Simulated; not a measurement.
## Hf(0001) / 4.5 Å vacuum / Mg(0001): current against voltage

Aim: the current through Hf(0001) / 4.5 Å vacuum / Mg(0001) against voltage, with the density solved under bias.

Program: an electronic-structure code. Level of theory: plane-wave DFT, LDA, PAW files; density and current solved under bias between two reservoirs (Landauer), atoms on ideal sites; PAW set soft_1, in the first sound run; inputs show where later runs differ. Results are calculated unless marked as measured.

## (1) Set-up

The cell holds 20 atoms: 10 Hf and 10 Mg. Cell: a = 3.197 Å, b = 3.197 Å, c = 64.891 Å, α = 90.0°, β = 90.0°, γ = 120.0°. It derives from Hf and Mg. Regions: left lead, 10 atoms (10 Hf); right lead, 10 atoms (10 Mg). Vacuum lies along c.

## (2) Under bias

The density is solved on a 7×7 mesh with one point along the slab's normal, since vacuum closes the cell; the transmission takes a finer 16×16 mesh, because tunnelling weighs small parts of the zone. The current is taken at 300 K, and the energy step of 0.036 eV resolves that Fermi function; the density is filled with the wider smearing of 0.1 eV, which the coarser mesh needs. The outer part of each lead acts as a reservoir. Both signs of the bias are run because the two electrodes differ.

Input file input.yaml:

```yaml
crystal:
  lattice:
    - [3.1967, 0.0, 0.0]
    - [-1.59835, 2.7684234083, 0.0]
    - [0.0, 0.0, 64.8913391321]
  atoms:
    - { symbol: Hf, position: [0.3333333333, 0.6666666667, 0.107872639] }
    - { symbol: Hf, position: [0.6666666667, 0.3333333333, 0.1468439414] }
    - { symbol: Hf, position: [0.3333333333, 0.6666666667, 0.1858152438] }
    - { symbol: Hf, position: [0.6666666667, 0.3333333333, 0.2247865462] }
    - { symbol: Hf, position: [0.3333333333, 0.6666666667, 0.2637578486] }
    - { symbol: Hf, position: [0.6666666667, 0.3333333333, 0.302729151] }
    - { symbol: Hf, position: [0.3333333333, 0.6666666667, 0.3417004534] }
    - { symbol: Hf, position: [0.6666666667, 0.3333333333, 0.3806717557] }
    - { symbol: Hf, position: [0.3333333333, 0.6666666667, 0.4196430581] }
    - { symbol: Hf, position: [0.6666666667, 0.3333333333, 0.4586143605] }
    - { symbol: Mg, position: [0.6666666667, 0.3333333333, 0.527961057] }
    - { symbol: Mg, position: [0.3333333333, 0.6666666667, 0.5684239797] }
    - { symbol: Mg, position: [0.6666666667, 0.3333333333, 0.6088869024] }
    - { symbol: Mg, position: [0.3333333333, 0.6666666667, 0.649349825] }
    - { symbol: Mg, position: [0.6666666667, 0.3333333333, 0.6898127477] }
    - { symbol: Mg, position: [0.3333333333, 0.6666666667, 0.7302756703] }
    - { symbol: Mg, position: [0.6666666667, 0.3333333333, 0.770738593] }
    - { symbol: Mg, position: [0.3333333333, 0.6666666667, 0.8112015157] }
    - { symbol: Mg, position: [0.6666666667, 0.3333333333, 0.8516644383] }
    - { symbol: Mg, position: [0.3333333333, 0.6666666667, 0.892127361] }
kpoints:
  mp_grid: { grid: [7, 7, 1] }
hamiltonian:
  xc: lda
  pseudopotentials: { kind: paw, paw: { folder: soft_1 }, xc_functional: pbe }
scf:
  occupations: { method: fermi_dirac, width: 0.1 }
  max_iter: 80
output:
  current_voltage:
    leads: [[4, 6], [14, 16]]
    bias: [0.3, -0.3, 0.6, -0.6]
    kmesh: [16, 16]
    de: 0.036
    electrode_ends: [9, 10]
  write_potential: true
  write_density: true
  volumetric_format: npy
  elf: true
```

Launch:

```sh
$ dft run input.yaml --threads 4 --pin off --max-ram 15360MiB --backend cpu --events-out ev --progress --plain --runs-dir out
```

Numbers of over 12 decimals in the logs are rounded to 6 here.

Log:

```text
Engine: dft, aarch64-unknown-linux-gnu
Pseudopotentials: kind: paw
Pseudopotential: Hf, paw, valence charge 26, recommended cutoff 420 eV (normal), soft_1/Hf.paw
Pseudopotential: Mg, paw, valence charge 10, recommended cutoff 420 eV (normal), soft_1/Mg.paw
Functional definition: SPW92
  exchange = slater_x
  correlation = pw_c
Crystal: 20 atoms, lattice volume = 574.277 Å³
Basis set: ecut = 420 eV, 11329 PW (Γ)
Bands: 216, of which v1, the nominal top of the filled ones, is band 180 counted from 1 (179 counted from 0)
Symmetry: 6 space group operations
Space group: P3m1 (ITA 156), of the structure as read, at distance tolerance 8.3e-5 Å
k-points: 8 of 49 (time reversal used)
Non-local potential: Hf, projectors of the file, l = 0: 3, l = 1: 2, l = 2: 2, l = 3: 3
Non-local potential: Mg, projectors of the file, l = 0: 3, l = 1: 2, l = 2: 1
PAW form: soft (Blöchl's): semilocal exchange-correlation on the pseudo side does not see the compensation charge
PAW frozen core: Hf, regenerated for the run's functional, and the local potential with it (the file was generated under x = pbe(κ = 0.804, μ = 0.219515), c = pbe(β = 0.066725))
PAW frozen core: Mg, regenerated for the run's functional, and the local potential with it (the file was generated under x = pbe(κ = 0.804, μ = 0.219515), c = pbe(β = 0.066725))
PAW one-centre angular grid: Hf, 590 points (default); XC on 64 Gauss nodes
PAW one-centre angular grid: Mg, 110 points (default); XC on 64 Gauss nodes
Initial density: superposition of atomic densities (neutral atoms: chi_scale 0, normalization atom)
Initial wavefunctions: pseudopotential atomic-orbital guess
Functional: x = slater, c = lda
SCF iter   1: F=—  HF=-173799.592590 eV  |F-HF|=—  |Δ(HF+E_count)|=         —  Δρ=3.82e-2  dr2=4.74e3  ethr=3.10e-3  ⟨swp⟩=6.4  Hψ=6776  notcnv=0  defer=17
preconditioner: auto → LDOS  [metal: Δε(μ)=0.039 eV  Ē_g=11.094 eV  σ=0.100 eV  W_gap=0.10  n_scr=190 (ndim 8)  ℏωp=21.9 eV  f_vac=0.183  D(μ)=19.08/eV (n_scr^D=164)  β→1.0]
SCF iter   2: F=—  HF=-173789.430484 eV  |F-HF|=—  |Δ(HF+E_count)|=    1.02e1  Δρ=1.88e-2  dr2=1.21e2  ethr=3.10e-3  ⟨swp⟩=3.2  Hψ=3412  notcnv=0  defer=55
SCF iter   3: F=—  HF=-173788.947155 eV  |F-HF|=—  |Δ(HF+E_count)|=   4.83e-1  Δρ=1.59e-2  dr2=1.71e1  ethr=3.10e-3  ⟨swp⟩=3.4  Hψ=3661  notcnv=0  defer=37
SCF iter   4: F=—  HF=-173788.026052 eV  |F-HF|=—  |Δ(HF+E_count)|=   9.21e-1  Δρ=3.92e-3  dr2=5.62e0  ethr=3.10e-3  ⟨swp⟩=3.2  Hψ=3237  notcnv=0  defer=40
SCF iter   5: F=—  HF=-173787.955292 eV  |F-HF|=—  |Δ(HF+E_count)|=   7.08e-2  Δρ=9.60e-4  dr2=1.24e-1  ethr=1.56e-3  ⟨swp⟩=2.0  Hψ=1872  notcnv=0  defer=36
SCF iter   6: F=—  HF=-173787.954031 eV  |F-HF|=—  |Δ(HF+E_count)|=   1.26e-3  Δρ=2.85e-4  dr2=1.71e-2  ethr=3.45e-5  ⟨swp⟩=1.6  Hψ=1880  notcnv=0  defer=36
SCF iter   7: F=—  HF=-173787.953672 eV  |F-HF|=—  |Δ(HF+E_count)|=   3.59e-4  Δρ=1.03e-4  dr2=6.91e-4  ethr=4.74e-6  ⟨swp⟩=1.9  Hψ=2424  notcnv=0  defer=36
SCF iter   8: F=—  HF=-173787.953668 eV  |F-HF|=—  |Δ(HF+E_count)|=   3.84e-6  Δρ=3.31e-5  dr2=3.99e-5  ethr=1.92e-7  ⟨swp⟩=2.4  Hψ=2609  notcnv=0  defer=36
SCF iter   9: F=—  HF=-173787.953388 eV  |F-HF|=—  |Δ(HF+E_count)|=   2.80e-4  Δρ=1.24e-5  dr2=1.98e-6  ethr=1.11e-8  ⟨swp⟩=2.5  Hψ=2665  notcnv=0  defer=36
SCF iter  10: F=—  HF=-173787.953388 eV  |F-HF|=—  |Δ(HF+E_count)|=   3.56e-7  Δρ=4.46e-6  dr2=1.49e-6  ethr=5.51e-10  ⟨swp⟩=20.2  Hψ=4967  notcnv=0  defer=36
SCF iter  11: F=—  HF=-173787.953388 eV  |F-HF|=—  |Δ(HF+E_count)|=   1.25e-7  Δρ=1.67e-6  dr2=1.26e-7  ethr=4.14e-10  ⟨swp⟩=3.0  Hψ=2477  notcnv=0  defer=36
SCF iter  12: F=-173787.953388 eV  HF=-173787.953389 eV  |F-HF|=2.14e-8  |Δ(HF+E_count)|=   1.87e-8  Δρ=6.69e-7  dr2=2.77e-8  ethr=1.00e-12  ⟨swp⟩=33.0  Hψ=26710  notcnv=10
SCF 1 converged in 12 iterations: F = -173787.953388 eV  dr2 = 2.77e-8
  greatest PAW one-centre occupation: 1.000 electrons in one spin orbital (limit 2), on the Mg atom at site 18 (counted from 0), in its partial waves of l = 0
bias +0 V, iteration  1: dr2 1.55e-1 eV, mean Fermi level 8.3033 eV
bias +0 V, iteration  2: dr2 2.25e-3 eV, mean Fermi level 8.3082 eV
bias +0 V, iteration  3: dr2 3.01e-4 eV, mean Fermi level 8.3087 eV
bias +0 V, iteration  4: dr2 9.14e-6 eV, mean Fermi level 8.3091 eV
bias +0 V, iteration  5: dr2 2.10e-6 eV, mean Fermi level 8.3092 eV
bias +0 V, iteration  6: dr2 2.96e-7 eV, mean Fermi level 8.3093 eV
bias +0 V, iteration  7: dr2 3.96e-8 eV, mean Fermi level 8.3094 eV
bias +0.3 V, iteration  1: dr2 4.76e1 eV, mean Fermi level 8.2629 eV
bias +0.3 V, iteration  2: dr2 7.15e0 eV, mean Fermi level 8.3013 eV
bias +0.3 V, iteration  3: dr2 5.53e-1 eV, mean Fermi level 8.3171 eV
bias +0.3 V, iteration  4: dr2 6.35e-3 eV, mean Fermi level 8.3216 eV
bias +0.3 V, iteration  5: dr2 9.88e-5 eV, mean Fermi level 8.3219 eV
bias +0.3 V, iteration  6: dr2 7.71e-5 eV, mean Fermi level 8.3218 eV
bias +0.3 V, iteration  7: dr2 5.17e-6 eV, mean Fermi level 8.3219 eV
bias +0.3 V, iteration  8: dr2 2.99e-7 eV, mean Fermi level 8.3219 eV
bias +0.3 V, iteration  9: dr2 5.30e-8 eV, mean Fermi level 8.3219 eV
bias -0.3 V, iteration  1: dr2 4.21e-2 eV, mean Fermi level 8.2979 eV
bias -0.3 V, iteration  2: dr2 1.19e-2 eV, mean Fermi level 8.2972 eV
bias -0.3 V, iteration  3: dr2 1.10e-3 eV, mean Fermi level 8.2975 eV
bias -0.3 V, iteration  4: dr2 6.54e-5 eV, mean Fermi level 8.2977 eV
bias -0.3 V, iteration  5: dr2 5.42e-6 eV, mean Fermi level 8.2976 eV
bias -0.3 V, iteration  6: dr2 3.54e-6 eV, mean Fermi level 8.2977 eV
bias -0.3 V, iteration  7: dr2 3.21e-8 eV, mean Fermi level 8.2977 eV
bias +0.6 V, iteration  1: dr2 1.80e-1 eV, mean Fermi level 8.3312 eV
bias +0.6 V, iteration  2: dr2 2.40e-2 eV, mean Fermi level 8.3318 eV
bias +0.6 V, iteration  3: dr2 3.63e-3 eV, mean Fermi level 8.3320 eV
bias +0.6 V, iteration  4: dr2 1.80e-4 eV, mean Fermi level 8.3322 eV
bias +0.6 V, iteration  5: dr2 1.20e-5 eV, mean Fermi level 8.3323 eV
bias +0.6 V, iteration  6: dr2 4.84e-6 eV, mean Fermi level 8.3323 eV
bias +0.6 V, iteration  7: dr2 7.42e-7 eV, mean Fermi level 8.3323 eV
bias +0.6 V, iteration  8: dr2 9.90e-8 eV, mean Fermi level 8.3323 eV
bias -0.6 V, iteration  1: dr2 4.00e-1 eV, mean Fermi level 8.2894 eV
bias -0.6 V, iteration  2: dr2 1.63e-1 eV, mean Fermi level 8.2880 eV
bias -0.6 V, iteration  3: dr2 2.65e-2 eV, mean Fermi level 8.2900 eV
bias -0.6 V, iteration  4: dr2 1.26e-3 eV, mean Fermi level 8.2905 eV
bias -0.6 V, iteration  5: dr2 4.23e-4 eV, mean Fermi level 8.2903 eV
bias -0.6 V, iteration  6: dr2 8.01e-5 eV, mean Fermi level 8.2905 eV
bias -0.6 V, iteration  7: dr2 4.93e-6 eV, mean Fermi level 8.2905 eV
bias -0.6 V, iteration  8: dr2 3.75e-6 eV, mean Fermi level 8.2905 eV
bias -0.6 V, iteration  9: dr2 1.41e-7 eV, mean Fermi level 8.2905 eV
bias -0.6 V, iteration 10: dr2 7.45e-9 eV, mean Fermi level 8.2905 eV
transmission: 111 of 1110 steps passed
transmission: 222 of 1110 steps passed
[...]
transmission: 1110 of 1110 steps passed
WARN: The input density's exchange-correlation potential varies sharply where the density is thin. Do not read a vacuum level from v_tot or v_xc, or from such a field of the output density. On a cell that repeats whose density bears no net charge and no dipole along the vacuum's axis use v_es (v_loc + v_h of the components); under efield.dipole_correction with no amplitude use v_es + v_field, which holds any external [...]
SCF converged after 12 iterations
Free energy (F): -173787.953388 eV
Harris-Foulkes:  -173787.953389 eV  (|F-HF|=2.14e-8)
Internal energy: -173787.443336 eV  (E = F + TS)
E sigma→0 (E₀):  -173787.698362 eV
Entropy (-TS):   -0.510053 eV (-25.503 meV/atom)
Fermi energy:    8.308500 eV
--- Per-component energies (eV) ---
  E_band       = -5967.653533
  E_kinetic    = 4782.424230
  E_local      = -1482874.156333  (includes V_loc(G=0)·N_el)
  E_nonlocal   = 2675.510965
  E_hartree    = 736712.278104
  E_xc         = -2895.174470
  E_vxc        = -2875.597342  (∫ρ·V_xc dr)
  E_paw        = -77334.916545  (= ΣΔE_a)
  E_vpaw       = -1100.148132  (= ΣTr[D̂ρ^β])
  E_aug_tail   = -0.000271  (compensation charges beyond the density's cutoff)
  E_ewald      = 645120.515313
  E_core_change = 26.075674  (= ΣΔE_core)
  E_smearing   = -0.510053  (= −TS)
  E_closure    = -0.000000  (closes the sum)
  Σ components = -173787.953388   (vs F -173787.953388, Δ=0.00e0)
--- Band table (eV; the first three rows and the last of 8) ---
  k-point 0: bands = [... 176 lower, 8.6401, 8.7730, 8.9169, 9.0047, 9.2065, 9.2217, 9.2217, 9.2301, ... 32 higher]
  k-point 1: bands = [... 176 lower, 8.2801, 8.3387, 8.4689, 8.5270, 8.5710, 8.6981, 8.7635, 8.8480, ... 32 higher]
  k-point 2: bands = [... 176 lower, 7.7195, 7.7933, 7.8081, 8.1250, 8.2086, 8.4615, 8.6559, 8.7185, ... 32 higher]
  k-point 7: bands = [... 176 lower, 8.0508, 8.1619, 8.2060, 8.2805, 8.3952, 8.4094, 8.5274, 8.5451, ... 32 higher]
--- Current–voltage curve ---
  leads      : [4, 6] from 7.00 to 29.76 and [14, 16] from 34.26 to 57.89 Å, reservoirs outside 21.48 and 42.85
  electrodes : end at 29.76 and 34.26 Å
  density    : 260 bands, filled at a thermal energy of 1.000e-1 eV; current at 300 K
  bias (V)   current (A)   every other point   every other energy   edges, levels   drop (V)   electrons moved   misfit (meV)   iterations
        +0      0.0000e0            0.0000e0             0.0000e0        0.0000e0     +0.000            0.00e0           58.0   7
      +0.3     2.8463e-6           2.4126e-6            2.8496e-6       2.1418e-8     +0.221           7.18e-4           44.8   9
      -0.3    -2.9231e-6          -2.0231e-6           -2.9267e-6       1.3190e-8     -0.226          -1.30e-3          117.7   7
      +0.6     6.6748e-6           6.7255e-6            6.6696e-6       2.9843e-9     +0.437           1.40e-3           61.0   8
      -0.6    -6.1680e-6          -5.0641e-6           -6.1602e-6       3.6787e-9     -0.452          -4.79e-3          157.4   10
  At 0 V the conductance is 1.0542e-5 S, 1.1912e14 S/m².
```

It took 29 min on 4 threads of Arm Neoverse N1, shared host; peak memory 3.6 GiB; 1.6 h of CPU time.

In the SCF lines HF is the Harris–Foulkes energy and dr2 the Hartree energy of the density residual, in eV; the loop may stop once dr2 is under the threshold and the program's other checks hold. Hψ counts applications of the Hamiltonian.

This step gave:

| Quantity | Value |
| --- | --- |
| free energy | -173787.9534 eV |
| energy at zero smearing | -173787.6984 eV |
| Fermi energy | 8.308 eV |
| conductance at 0 V | 1.19e14 S/m² |
| conductance at 0 V per cell | 0.1361 G₀ |
| current at 0.3 V | 2.85e-6 A |
| voltage drop at 0.3 V | 0.2212 V |
| current at -0.3 V | -2.92e-6 A |
| voltage drop at -0.3 V | -0.2264 V |
| current at 0.6 V | 6.67e-6 A |
| voltage drop at 0.6 V | 0.4374 V |
| current at -0.6 V | -6.17e-6 A |
| voltage drop at -0.6 V | -0.4524 V |
| cell area | 8.850 Å² |
| I/V at the lowest positive bias, per cell | 0.1225 G₀ |

Cell area 8.850 Å². Current through one cell, I against bias:

| bias (V) | current through one cell, I (μA) |
| --- | --- |
| -0.600 | -6.17 |
| -0.300 | -2.92 |
| 0.000 | 0 |
| 0.300 | 2.85 |
| 0.600 | 6.67 |

Curves for up to five of the biases; the window between the two Fermi levels is ±V/2. Transmission per spin, zone mean against energy, zero at the mean Fermi level; read off at these points:

| energy (eV) | 0 V | 0.3 V | -0.3 V | 0.6 V | -0.6 V |
| --- | --- | --- | --- | --- | --- |
| -0.576 | - | - | - | 0.239 | 0.0501 |
| -0.504 | - | - | - | 0.275 | 0.0621 |
| -0.396 | - | 0.142 | 0.100 | 0.213 | 0.0825 |
| -0.324 | - | 0.144 | 0.103 | 0.166 | 0.0792 |
| -0.252 | 0.138 | 0.156 | 0.0741 | 0.141 | 0.118 |
| -0.180 | 0.0886 | 0.161 | 0.118 | 0.158 | 0.115 |
| -0.072 | 0.134 | 0.0960 | 0.128 | 0.170 | 0.124 |
| 0.000 | 0.142 | 0.125 | 0.131 | 0.126 | 0.109 |
| 0.072 | 0.127 | 0.130 | 0.108 | 0.107 | 0.111 |
| 0.180 | 0.0728 | 0.118 | 0.150 | 0.110 | 0.163 |
| 0.252 | 0.111 | 0.115 | 0.158 | 0.138 | 0.177 |
| 0.324 | - | 0.0909 | 0.190 | 0.139 | 0.250 |
| 0.396 | - | 0.190 | 0.222 | 0.115 | 0.260 |
| 0.504 | - | - | - | 0.182 | 0.236 |
| 0.576 | - | - | - | 0.232 | 0.222 |

Table of open channels of the leads at 0 V, zone mean by energy, zero at the Fermi level:

| energy (eV) | channels left | channels right |
| --- | --- | --- |
| -0.288 | 0.539 | 0.895 |
| -0.252 | 0.539 | 0.801 |
| -0.216 | 0.492 | 0.871 |
| -0.180 | 0.492 | 0.871 |
| -0.144 | 0.492 | 0.895 |
| -0.108 | 0.656 | 0.848 |
| -0.072 | 0.656 | 0.988 |
| -0.036 | 0.656 | 0.988 |
| 0.000 | 0.703 | 1.06 |
| 0.036 | 0.664 | 1.06 |
| 0.072 | 0.734 | 1.11 |
| 0.108 | 0.758 | 1.11 |
| 0.144 | 0.805 | 1.08 |
| 0.180 | 0.781 | 0.988 |
| 0.216 | 0.828 | 1.04 |
| 0.252 | 1.02 | 1.01 |
| 0.288 | 1.18 | 1.04 |

The Hartree potential energy less that at 0 V, planar mean by z:

| z (Å) | 0.3 V (eV) | -0.3 V (eV) | 0.6 V (eV) | -0.6 V (eV) |
| --- | --- | --- | --- | --- |
| 0.0 | 0.0228 | -0.0256 | 0.0418 | -0.046 |
| 2.5 | 0.0980 | -0.101 | 0.193 | -0.197 |
| 5.0 | 0.162 | -0.163 | 0.321 | -0.320 |
| 7.5 | 0.163 | -0.161 | 0.323 | -0.318 |
| 10.0 | 0.162 | -0.162 | 0.322 | -0.319 |
| 12.5 | 0.161 | -0.160 | 0.320 | -0.316 |
| 15.0 | 0.155 | -0.155 | 0.309 | -0.305 |
| 17.5 | 0.150 | -0.145 | 0.299 | -0.281 |
| 20.0 | 0.133 | -0.128 | 0.264 | -0.248 |
| 22.5 | 0.113 | -0.110 | 0.222 | -0.213 |
| 25.0 | 0.100 | -0.0988 | 0.202 | -0.196 |
| 27.5 | 0.0350 | -0.0368 | 0.0740 | -0.0885 |
| 30.0 | 0.00527 | -0.0303 | 0.00810 | -0.0889 |
| 32.5 | -0.0811 | 0.0675 | -0.167 | 0.101 |
| 35.0 | -0.108 | 0.109 | -0.207 | 0.216 |
| 37.5 | -0.105 | 0.108 | -0.189 | 0.212 |
| 40.0 | -0.103 | 0.112 | -0.193 | 0.225 |
| 42.5 | -0.109 | 0.118 | -0.214 | 0.242 |
| 45.0 | -0.109 | 0.116 | -0.223 | 0.237 |
| 47.5 | -0.119 | 0.119 | -0.243 | 0.242 |
| 50.0 | -0.126 | 0.125 | -0.257 | 0.254 |
| 52.5 | -0.132 | 0.131 | -0.268 | 0.265 |
| 55.0 | -0.135 | 0.134 | -0.273 | 0.272 |
| 57.5 | -0.139 | 0.137 | -0.282 | 0.279 |
| 60.0 | -0.121 | 0.117 | -0.246 | 0.240 |
| 62.5 | -0.0493 | 0.0467 | -0.103 | 0.0993 |

Electrostatic potential energy in the ca plane at fractional y = 0.333, with atoms of Hf and Mg within 0.2 Å of it. With pseudopotentials it is smooth inside the atoms' cores, unlike the true potential.

Ten even steps from '0' (-47 eV) to '9' (12 eV), each cell a mean:
```
65457899888998654578999999875689999999999866
43435899999997434358999998710058999999998400
34544899999996345347999998600048999999997200
43335899999997433358999999720168999999998500
75567998888998755679999999876789999999999876
98889998767899988899999999999999998888999999
99999997667899999999999999999999998888999999
88889998777899888899999999998999998888999988
```
Columns run along c (16.0 Å, from fractional 0.37 to 0.62 of the cell; values clipped at the 3rd and 97th percentile), rows up along a (3.2 Å). Atoms in or near the plane, at fractional coordinates: Hf at (0.38, 0.67), Hf at (0.46, 0.67), Mg at (0.53, 0.67), Mg at (0.61, 0.67).

Valence density in the ca plane at fractional y = 0.333, with atoms of Hf and Mg within 0.2 Å of it. It is the smooth field of the valence electrons, not physical close to the nuclei.

Ten steps, logarithmic in the rise over the least value, from '0' (0 e/Å³) to '9' (47 e/Å³), each cell a mean:
```
13321000000000133210000000001000000000000011
47862100000001478620000000046510000000000266
59973100000001599730000000168730000000000478
36752000000001477520000000036410000000000255
12321000010000123200000000000000000000000000
00000001111000000000000000000000000000000000
00000001121000000000000000000000000000000000
01100000111000011000000000000000000000000000
```
Columns run along c (16.0 Å, from fractional 0.37 to 0.62 of the cell), rows up along a (3.2 Å). Atoms in or near the plane, at fractional coordinates: Hf at (0.38, 0.67), Hf at (0.46, 0.67), Mg at (0.53, 0.67), Mg at (0.61, 0.67).

ELF in the ca plane at fractional y = 0.333, with atoms of Hf and Mg within 0.2 Å of it. It is the smooth field of the valence electrons, not physical close to the nuclei.

Values, 5 rows by 16 columns, each cell a mean:
```
0.54 0.38 0.34 0.31 0.33 0.51 0.43 0.14 0.20 0.18 0.20 0.31 0.52 0.52 0.37 0.19
0.79 0.61 0.50 0.66 0.43 0.75 0.67 0.11 0.20 0.17 0.26 0.25 0.62 0.64 0.30 0.25
0.55 0.39 0.34 0.33 0.33 0.51 0.44 0.14 0.20 0.18 0.21 0.31 0.51 0.51 0.37 0.19
0.24 0.28 0.23 0.26 0.27 0.27 0.25 0.30 0.19 0.46 0.44 0.47 0.23 0.20 0.47 0.38
0.23 0.28 0.22 0.25 0.27 0.26 0.24 0.30 0.19 0.47 0.45 0.48 0.22 0.19 0.48 0.39
```
Columns run along c (16.0 Å, from fractional 0.37 to 0.62 of the cell), rows up along a (3.2 Å). Atoms in or near the plane, at fractional coordinates: Hf at (0.38, 0.67), Hf at (0.46, 0.67), Mg at (0.53, 0.67), Mg at (0.61, 0.67).

The biased cycles converged, and the potential of a lead differs from one period to the next by at most 157 meV, more than the few hundredths of an eV wanted.

By hand: at 0.6 V the transmission averages 0.141 per spin between −V/2 and V/2, so I ≈ G0 T V = 7.748×10⁻⁵ S × 0.141 × 0.6 V = 6.6e-6 A, against 6.7e-6 A from the program's sum.

## (3) Slope of the curve

This step: plane-wave DFT, LDA, PAW files; density and current solved under bias between two reservoirs (Landauer), differences of the sweep; PAW set soft_1.

Table of dI/dV by differences by bias:

| bias (V) | dI/dV by differences (G0 a cell) |
| --- | --- |
| -0.450 | 0.140 |
| -0.150 | 0.126 |
| 0.150 | 0.122 |
| 0.450 | 0.165 |

Rectification, by row:

| \|V\| (V) | I(+V) / \|I(-V)\| |
| --- | --- |
| 0.3 | 0.9737 |
| 0.6 | 1.082 |

(Part 1 of 2 ends here.)

[Logs are printed without paths, hosts, clocks, repeated set-up lines and the standing remarks that a program may print on its own settings, such as how far it seeks lower states.]

[Hosts, paths, dates, database ids (printed as entryN), source tags and the programs' standing remarks are cut or masked in the printed files.]
